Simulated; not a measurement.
# Calculated records

```xyz
6
Lattice="3.159 0.000 0.000 -1.579 2.736 0.000 0.000 0.000 23.362" Properties=species:S:1:pos:R:3 subject="WS2 on MoS2: bands of a van der Waals stack" method="DFT, PBE, plane-wave PAW, default files, scalar-relativistic" program="unnamed code" settings_of_one_run="cutoff 420 eV, 12×12×1 k-mesh, Fermi-Dirac occupations, smearing width 0.02 eV, photon energies (21.2, 150, 1486.7, 5950, 9251.7) eV, gaussian fwhm 0.3 eV, lorentzian fwhm at zero 0.05 eV, lorentzian slope 0.03 eV per eV, sample temperature 300 K, light linear, emission gaussian fwhm 0.3 eV, DOS method Gaussian, spectral half width 0.15 eV, supercell matrix ([1, 0, 0], [0, 1, 0], [0, 0, 1]), primitive lattice ([3.159, 0.0, 0.0], [-1.5795, 2.735774, 0.0], [0.0, 0.0, 23.361507]) Å, paw, dipole on" cost="2 runs, 18 s in all on 4 threads of Intel Xeon at 2.80GHz (Skylake/Cascade Lake), shared host (the runs of this entry)" notes="The program’s warnings: gradients without spin orbit and xc potential rough in thin density. Spin–orbit coupling is left out, which matters for the heavy atoms here. Semilocal Kohn–Sham gaps are too small." least_gap_of_the_main_run_on_its_meshes_and_path="1.41 eV" ionisation_potential_upper_and_lower_face="5.56 and 5.58 eV" strongest_listed_peak_within_13_ev_of_the_zero_at_1486p7_ev="12.7 eV binding, mostly S 3s" strongest_listed_peak_within_13_ev_of_the_zero_at_21p2_ev="3.6 eV binding, led by S 3p" w_5d_centre_of_the_filled_part="-3.90 eV (4.9 states an atom)"
S     0.000    0.000   16.573
W     1.580    0.912   14.997
S     0.000    0.000   13.423
S     0.000    0.000    9.896
Mo    1.580    0.912    8.332
S     0.000    0.000    6.767
```

[Logs are printed without paths, hosts, clocks, repeated set-up lines and the standing remarks that a program may print on its own settings, such as how far it seeks lower states.]

[Hosts, paths, dates, database ids (printed as entryN), source tags and the programs' standing remarks are cut or masked in the printed files.]

[Maps of the electrostatic potential energy from the program leave out the sawtooth potential of an applied field or a dipole correction, so their vacuum need not be flat; work functions include it.]
